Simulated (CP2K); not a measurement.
# Near-edge X-ray absorption of water pentamer by TDDFT, part 2 of 2

Wanted: line positions and strengths at the O K edge of water pentamer.

CP2K 2026.2; core excitations of water pentamer by linear-response TDDFT with core-valence separation.

So far. Step 2 (Geometry): The optimisation converged. Bond lengths (Å): O–H 0.968 to 1.005.

## 4. GW2X correction, O K edge

Level of this step: core excitations by linear-response TDDFT with core-valence separation, all-electron GAPW, PBEh(45%), GW2X correction of the core level (CP2K).

Changed: GW2X switched on. The orbitals of the earlier run with this functional and basis are copied in, so most of the SCF is skipped.

run.inp reads:

```
&GLOBAL
  PROJECT mol
  RUN_TYPE ENERGY
  PRINT_LEVEL LOW
  PREFERRED_DIAG_LIBRARY SCALAPACK
&END GLOBAL
&FORCE_EVAL
  &DFT
    BASIS_SET_FILE_NAME EMSL_BASIS_SETS
    POTENTIAL_FILE_NAME POTENTIAL
    AUTO_BASIS RI_XAS MEDIUM
    CHARGE 0
    &MGRID
      CUTOFF 300
      REL_CUTOFF 50
      NGRIDS 5
    &END MGRID
    &QS
      METHOD GAPW
    &END QS
    &POISSON
      PERIODIC NONE
      PSOLVER WAVELET
    &END POISSON
    &SCF
      SCF_GUESS RESTART
      EPS_SCF 1.0E-07
      MAX_SCF 60
    &END SCF
    &XC
      &XC_FUNCTIONAL
        &HYB_GGA_XC_PBEH
          _BETA 0.45
        &END HYB_GGA_XC_PBEH
      &END XC_FUNCTIONAL
      &HF
        FRACTION 0.45
        &MEMORY
          MAX_MEMORY 4800
        &END MEMORY
      &END HF
    &END XC
    &XAS_TDP
      &DONOR_STATES
        DEFINE_EXCITED BY_INDEX
        ATOM_LIST 1 2 3 4
        STATE_TYPES 1s 1s 1s 1s
        N_SEARCH 5
        LOCALIZE
      &END DONOR_STATES
      TAMM_DANCOFF T
      N_EXCITED 24
      GRID O 150 200
      &KERNEL
        RI_REGION 3
        &XC_FUNCTIONAL
          &HYB_GGA_XC_PBEH
            _BETA 0.45
          &END HYB_GGA_XC_PBEH
        &END XC_FUNCTIONAL
        &EXACT_EXCHANGE
          FRACTION 0.45
        &END EXACT_EXCHANGE
      &END KERNEL
      &GW2X
      &END GW2X
    &END XAS_TDP
    &LOCALIZE
    &END LOCALIZE
  &END DFT
  &SUBSYS
    &CELL
      ABC 14 14 14
      PERIODIC NONE
    &END CELL
    &TOPOLOGY
      &CENTER_COORDINATES
      &END CENTER_COORDINATES
    &END TOPOLOGY
    &COORD
      O    -2.015535   -0.978933    0.552894
      O    -1.111951   -0.620777   -1.970145
      O     1.946496    0.912002    0.823724
      O     1.147716    0.824231   -1.787959
      O    -0.115586   -0.168053    2.270494
      H    -1.706903   -0.860826   -0.395564
      H    -2.831567   -0.457741    0.616343
      H    -0.869601   -1.444329   -2.421705
      H    -0.267296   -0.082113   -1.932477
      H     1.246659    0.531140    1.427035
      H     2.706934    1.144779    1.375295
      H     1.114712    1.740523   -2.106299
      H     1.512438    0.882954   -0.862836
      H    -0.837772   -0.451159    1.632225
      H     0.081254   -0.971701    2.778975
    &END COORD
    &KIND O
      BASIS_SET aug-cc-pVDZ
      POTENTIAL ALL
    &END KIND
    &KIND H
      BASIS_SET aug-cc-pVDZ
      POTENTIAL ALL
    &END KIND
  &END SUBSYS
&END FORCE_EVAL
```

Run with:

```console
$ OMP_NUM_THREADS=2 cp2k.psmp -i run.inp -o run.out
```

Numbers of over 12 decimals in the logs are rounded to 6 here.

The log of the run:

```text
 [... SCF ...]
 Total energy:                                              -381.863795
 [...]
  # Start of calculations for donor state of type 1s for atom   2 of kind O
    The following localized MO(s) have been associated with the donor state(s)
    based on the overlap with the components of a minimal STO basis:
                                             Spin   MO index     overlap(sum)
                                                1          3          0.99762
    The next best overlap for spin 1 is 0.00000 for MO with index    1
    Mulliken population analysis retricted to the associated MO(s) yields:
                                                  Spin  MO index     charge
                                                     1         3      0.998
    - GW2X correction for donor MO with spin  1 and MO index    3:
                             iteration                convergence (eV)
                                     1                       16.986759
                                     2                        3.707431
                                     3                        0.068077
                                     4                        0.000020
      Final GW2X shift for this donor MO (eV):   5.744152
    Calculations done:
    First singlet XAS excitation energy (eV):                535.750291
    Ionization potentials for XPS (GW2X):                    538.688931
  # Start of calculations for donor state of type 1s for atom   3 of kind O
    The following localized MO(s) have been associated with the donor state(s)
    based on the overlap with the components of a minimal STO basis:
                                             Spin   MO index     overlap(sum)
                                                1          4          0.99754
    The next best overlap for spin 1 is 0.00000 for MO with index    1
    Mulliken population analysis retricted to the associated MO(s) yields:
                                                  Spin  MO index     charge
                                                     1         4      0.998
    - GW2X correction for donor MO with spin  1 and MO index    4:
                             iteration                convergence (eV)
[...]
Final GW2X shift for this donor MO (eV):   5.783654
    Calculations done:
    First singlet XAS excitation energy (eV):                535.676667
    Ionization potentials for XPS (GW2X):                    538.699890
  # Computing the RI 3-center Exchange integrals for batch    2(/   2) of 2 atoms of kind: O
  # Start of calculations for donor state of type 1s for atom   1 of kind O
    The following localized MO(s) have been associated with the donor state(s)
    based on the overlap with the components of a minimal STO basis:
                                             Spin   MO index     overlap(sum)
                                                1          2          0.99761
    The next best overlap for spin 1 is 0.00000 for MO with index    1
    Mulliken population analysis retricted to the associated MO(s) yields:
                                                  Spin  MO index     charge
                                                     1         2      0.998
    - GW2X correction for donor MO with spin  1 and MO index    2:
                             iteration                convergence (eV)
[...]
Final GW2X shift for this donor MO (eV):   5.734972
    Calculations done:
    First singlet XAS excitation energy (eV):                535.749976
    Ionization potentials for XPS (GW2X):                    538.685529
  # Start of calculations for donor state of type 1s for atom   4 of kind O
    The following localized MO(s) have been associated with the donor state(s)
    based on the overlap with the components of a minimal STO basis:
                                             Spin   MO index     overlap(sum)
                                                1          1          0.99762
    The next best overlap for spin 1 is 0.00000 for MO with index    1
    Mulliken population analysis retricted to the associated MO(s) yields:
                                                  Spin  MO index     charge
                                                     1         1      0.998
    - GW2X correction for donor MO with spin  1 and MO index    1:
                             iteration                convergence (eV)
[...]
3                        0.065674
                                     4                        0.000018
      Final GW2X shift for this donor MO (eV):   5.803360
    Calculations done:
    First singlet XAS excitation energy (eV):                535.862029
    Ionization potentials for XPS (GW2X):                    538.882117
  !===========================================================================!
  !     End of TDDFPT driven X-rays absorption spectroscopy calculations      !
  !===========================================================================!
 ENERGY| Total FORCE_EVAL ( QS ) energy [hartree]           -380.225881
```

It took 37 s on 2 threads of Arm Neoverse V1, shared host; peak memory 2.4 GiB; 66 s of CPU time.

The closing ENERGY line (-380.226 Ha) differs from the SCF total energy (-381.864 Ha); it is printed after the GW2X step and isn't used here.

Against PBEh(45%) in aug-cc-pVDZ, the leading lines move by +5.74 eV (O1, to 535.75), +5.74 eV (O2, to 535.75), +5.79 eV (O3, to 535.68) and +5.80 eV (O4, to 535.86).

| atom | GW2X shift (eV) | core ionisation energy (eV) | leading line (eV) | term value (eV) |
| --- | --- | --- | --- | --- |
| O1 | 5.73 | 538.69 | 535.75 | 2.94 |
| O2 | 5.74 | 538.69 | 535.75 | 2.94 |
| O3 | 5.78 | 538.70 | 535.68 | 3.02 |
| O4 | 5.80 | 538.88 | 535.86 | 3.02 |

## 5. Another functional, O K edge

Changed: functional from PBEh(45%) to PBE0.

run.inp reads:

```
&GLOBAL
  PROJECT mol
  RUN_TYPE ENERGY
  PRINT_LEVEL LOW
  PREFERRED_DIAG_LIBRARY SCALAPACK
&END GLOBAL
&FORCE_EVAL
  &DFT
    BASIS_SET_FILE_NAME EMSL_BASIS_SETS
    POTENTIAL_FILE_NAME POTENTIAL
    AUTO_BASIS RI_XAS MEDIUM
    CHARGE 0
    &MGRID
      CUTOFF 300
      REL_CUTOFF 50
      NGRIDS 5
    &END MGRID
    &QS
      METHOD GAPW
    &END QS
    &POISSON
      PERIODIC NONE
      PSOLVER WAVELET
    &END POISSON
    &SCF
      SCF_GUESS ATOMIC
      EPS_SCF 1.0E-07
      MAX_SCF 60
    &END SCF
    &XC
      &XC_FUNCTIONAL
        &HYB_GGA_XC_PBEH
        &END HYB_GGA_XC_PBEH
      &END XC_FUNCTIONAL
      &HF
        FRACTION 0.25
        &MEMORY
          MAX_MEMORY 4800
        &END MEMORY
      &END HF
    &END XC
    &XAS_TDP
      &DONOR_STATES
        DEFINE_EXCITED BY_INDEX
        ATOM_LIST 1 2 3 4
        STATE_TYPES 1s 1s 1s 1s
        N_SEARCH 5
        LOCALIZE
      &END DONOR_STATES
      TAMM_DANCOFF T
      N_EXCITED 24
      GRID O 150 200
      &KERNEL
        RI_REGION 3
        &XC_FUNCTIONAL
          &HYB_GGA_XC_PBEH
          &END HYB_GGA_XC_PBEH
        &END XC_FUNCTIONAL
        &EXACT_EXCHANGE
          FRACTION 0.25
        &END EXACT_EXCHANGE
      &END KERNEL
    &END XAS_TDP
    &LOCALIZE
    &END LOCALIZE
  &END DFT
  &SUBSYS
    &CELL
      ABC 14 14 14
      PERIODIC NONE
    &END CELL
    &TOPOLOGY
      &CENTER_COORDINATES
      &END CENTER_COORDINATES
    &END TOPOLOGY
    &COORD
      O    -2.015535   -0.978933    0.552894
      O    -1.111951   -0.620777   -1.970145
      O     1.946496    0.912002    0.823724
      O     1.147716    0.824231   -1.787959
      O    -0.115586   -0.168053    2.270494
      H    -1.706903   -0.860826   -0.395564
      H    -2.831567   -0.457741    0.616343
      H    -0.869601   -1.444329   -2.421705
      H    -0.267296   -0.082113   -1.932477
      H     1.246659    0.531140    1.427035
      H     2.706934    1.144779    1.375295
      H     1.114712    1.740523   -2.106299
      H     1.512438    0.882954   -0.862836
      H    -0.837772   -0.451159    1.632225
      H     0.081254   -0.971701    2.778975
    &END COORD
    &KIND O
      BASIS_SET aug-cc-pVDZ
      POTENTIAL ALL
    &END KIND
    &KIND H
      BASIS_SET aug-cc-pVDZ
      POTENTIAL ALL
    &END KIND
  &END SUBSYS
&END FORCE_EVAL
```

The log of the run:

```text
 [... SCF ...]
 Total energy:                                              -381.858131
 [...]
  # Start of calculations for donor state of type 1s for atom   2 of kind O
    The following localized MO(s) have been associated with the donor state(s)
    based on the overlap with the components of a minimal STO basis:
                                             Spin   MO index     overlap(sum)
                                                1          3          0.99723
[...]
Mulliken population analysis retricted to the associated MO(s) yields:
                                                  Spin  MO index     charge
                                                     1         1      0.998
    Calculations done:
    First singlet XAS excitation energy (eV):                521.441042
  !===========================================================================!
  !     End of TDDFPT driven X-rays absorption spectroscopy calculations      !
  !===========================================================================!
 ENERGY| Total FORCE_EVAL ( QS ) energy [hartree]           -381.858131
```

The job ended after 92 s (2 threads; peak memory 2.2 GiB).

Against PBEh(45%) in aug-cc-pVDZ, the leading lines move by -8.64 eV (O1, to 521.37), -8.65 eV (O2, to 521.36), -8.64 eV (O3, to 521.25) and -8.62 eV (O4, to 521.44); the strength of O1's goes from 0.0139 to 0.0046, so the two may not be the same state. The next line of O1 over the strength cut lies 0.81 eV higher, against 1.51.

## 6. Another basis, O K edge

Changed: basis from aug-cc-pVDZ to 6-31G*.

run.inp reads:

```
&GLOBAL
  PROJECT mol
  RUN_TYPE ENERGY
  PRINT_LEVEL LOW
  PREFERRED_DIAG_LIBRARY SCALAPACK
&END GLOBAL
&FORCE_EVAL
  &DFT
    BASIS_SET_FILE_NAME EMSL_BASIS_SETS
    POTENTIAL_FILE_NAME POTENTIAL
    AUTO_BASIS RI_XAS MEDIUM
    CHARGE 0
    &MGRID
      CUTOFF 300
      REL_CUTOFF 50
      NGRIDS 5
    &END MGRID
    &QS
      METHOD GAPW
    &END QS
    &POISSON
      PERIODIC NONE
      PSOLVER WAVELET
    &END POISSON
    &SCF
      SCF_GUESS ATOMIC
      EPS_SCF 1.0E-07
      MAX_SCF 60
    &END SCF
    &XC
      &XC_FUNCTIONAL
        &HYB_GGA_XC_PBEH
          _BETA 0.45
        &END HYB_GGA_XC_PBEH
      &END XC_FUNCTIONAL
      &HF
        FRACTION 0.45
        &MEMORY
          MAX_MEMORY 4800
        &END MEMORY
      &END HF
    &END XC
    &XAS_TDP
      &DONOR_STATES
        DEFINE_EXCITED BY_INDEX
        ATOM_LIST 1 2 3 4
        STATE_TYPES 1s 1s 1s 1s
        N_SEARCH 5
        LOCALIZE
      &END DONOR_STATES
      TAMM_DANCOFF T
      N_EXCITED 24
      GRID O 150 200
      &KERNEL
        RI_REGION 3
        &XC_FUNCTIONAL
          &HYB_GGA_XC_PBEH
            _BETA 0.45
          &END HYB_GGA_XC_PBEH
        &END XC_FUNCTIONAL
        &EXACT_EXCHANGE
          FRACTION 0.45
        &END EXACT_EXCHANGE
      &END KERNEL
    &END XAS_TDP
    &LOCALIZE
    &END LOCALIZE
  &END DFT
  &SUBSYS
    &CELL
      ABC 14 14 14
      PERIODIC NONE
    &END CELL
    &TOPOLOGY
      &CENTER_COORDINATES
      &END CENTER_COORDINATES
    &END TOPOLOGY
    &COORD
      O    -2.015535   -0.978933    0.552894
      O    -1.111951   -0.620777   -1.970145
      O     1.946496    0.912002    0.823724
      O     1.147716    0.824231   -1.787959
      O    -0.115586   -0.168053    2.270494
      H    -1.706903   -0.860826   -0.395564
      H    -2.831567   -0.457741    0.616343
      H    -0.869601   -1.444329   -2.421705
      H    -0.267296   -0.082113   -1.932477
      H     1.246659    0.531140    1.427035
      H     2.706934    1.144779    1.375295
      H     1.114712    1.740523   -2.106299
      H     1.512438    0.882954   -0.862836
      H    -0.837772   -0.451159    1.632225
      H     0.081254   -0.971701    2.778975
    &END COORD
    &KIND O
      BASIS_SET 6-31G*
      POTENTIAL ALL
    &END KIND
    &KIND H
      BASIS_SET 6-31G*
      POTENTIAL ALL
    &END KIND
  &END SUBSYS
&END FORCE_EVAL
```

The log of the run:

```text
 [... SCF ...]
 Total energy:                                              -381.715182
 [...]
  # Start of calculations for donor state of type 1s for atom   2 of kind O
    The following localized MO(s) have been associated with the donor state(s)
    based on the overlap with the components of a minimal STO basis:
                                             Spin   MO index     overlap(sum)
                                                1          3          0.99899
[...]
Mulliken population analysis retricted to the associated MO(s) yields:
                                                  Spin  MO index     charge
                                                     1         1      0.999
    Calculations done:
    First singlet XAS excitation energy (eV):                530.599411
  !===========================================================================!
  !     End of TDDFPT driven X-rays absorption spectroscopy calculations      !
  !===========================================================================!
 ENERGY| Total FORCE_EVAL ( QS ) energy [hartree]           -381.715182
```

Wall time 42 s (2 threads); peak memory 1.5 GiB; 66 s of CPU time.

Against PBEh(45%) in aug-cc-pVDZ, the leading lines move by +0.57 eV (O1, to 530.58), +0.56 eV (O2, to 530.57), +0.55 eV (O3, to 530.44) and +0.54 eV (O4, to 530.60); the strength of O1's goes from 0.0139 to 0.0247. The next line of O1 over the strength cut lies 2.39 eV higher, against 1.51.

| atom | energy (eV) | states | strength, one atom |
| --- | --- | --- | --- |
| O1 (bonded to 2 H, gives 1 H bond, takes 1) | 530.58 | 1 | 0.0247 |
|  | 532.97 | 1 | 0.0210 |
|  | 533.78 | 1 | 0.0106 |
|  | 534.63 | 1 | 0.0034 |
| O2 (bonded to 2 H, gives 1 H bond, takes 1) | 530.57 | 1 | 0.0245 |
|  | 532.93 | 1 | 0.0207 |
|  | 533.75 | 1 | 0.0101 |
|  | 534.68 | 1 | 0.0033 |
| O3 (bonded to 2 H, gives 1 H bond, takes 1) | 530.44 | 1 | 0.0226 |
|  | 532.88 | 1 | 0.0221 |
|  | 533.61 | 1 | 0.0109 |
|  | 534.59 | 1 | 0.0033 |
| O4 (bonded to 2 H, gives 1 H bond, takes 1) | 530.60 | 1 | 0.0242 |
|  | 532.94 | 1 | 0.0247 |
|  | 533.86 | 1 | 0.0102 |
|  | 534.83 | 1 | 0.0028 |

## 7. The O K edge level by level

| level | exact exchange (%) | O1 (eV) | O2 (eV) | O3 (eV) | O4 (eV) |
| --- | --- | --- | --- | --- | --- |
| PBE0 | 25 | 521.37 | 521.36 | 521.25 | 521.44 |
| PBEh(45%) | 45 | 530.01 | 530.01 | 529.89 | 530.06 |
| PBEh(45%) + GW2X | 45 | 535.75 | 535.75 | 535.68 | 535.86 |

Leading lines.

## 8. What came out

- O 1s ionisation energy, PBEh(45%) + GW2X: O1 538.69, O2 538.69, O3 538.70 and O4 538.88 eV
- O K edge, leading lines, PBEh(45%) + GW2X: O1 535.75 eV, O2 535.75 eV, O3 535.68 eV and O4 535.86 eV

In words: At the O K edge the leading line of O1 moves from 521.4 eV (PBE0) to 530.0 eV (PBEh(45%)); with GW2X it lies at 535.8 eV (PBEh(45%)). At PBEh(45%) + GW2X the leading lines run from O3 (bonded to 2 H, gives 1 H bond, takes 1) to O4 (bonded to 2 H, gives 1 H bond, takes 1) over 0.18 eV. Lines are vertical, at one geometry, with no vibrational structure. GW2X ionisation energies and lines can be off by 1 to 2 eV either way, and a good line position may hide errors that cancel. These values hold no scalar relativity, about 0.4 eV for O 1s. Rydberg lines, and the discretised continuum above threshold, depend on the basis and the box. This is one low-energy arrangement of the cluster, relaxed without a dispersion correction; others exist.

[Banner, clock and machine lines of the logs are left out without a mark of their own.]

[Logs are printed without paths, hosts, clocks, repeated set-up lines and the standing remarks that a program may print on its own settings, such as how far it seeks lower states.]

[Hosts, paths, dates, database ids (printed as entryN), source tags and the programs' standing remarks are cut or masked in the printed files.]
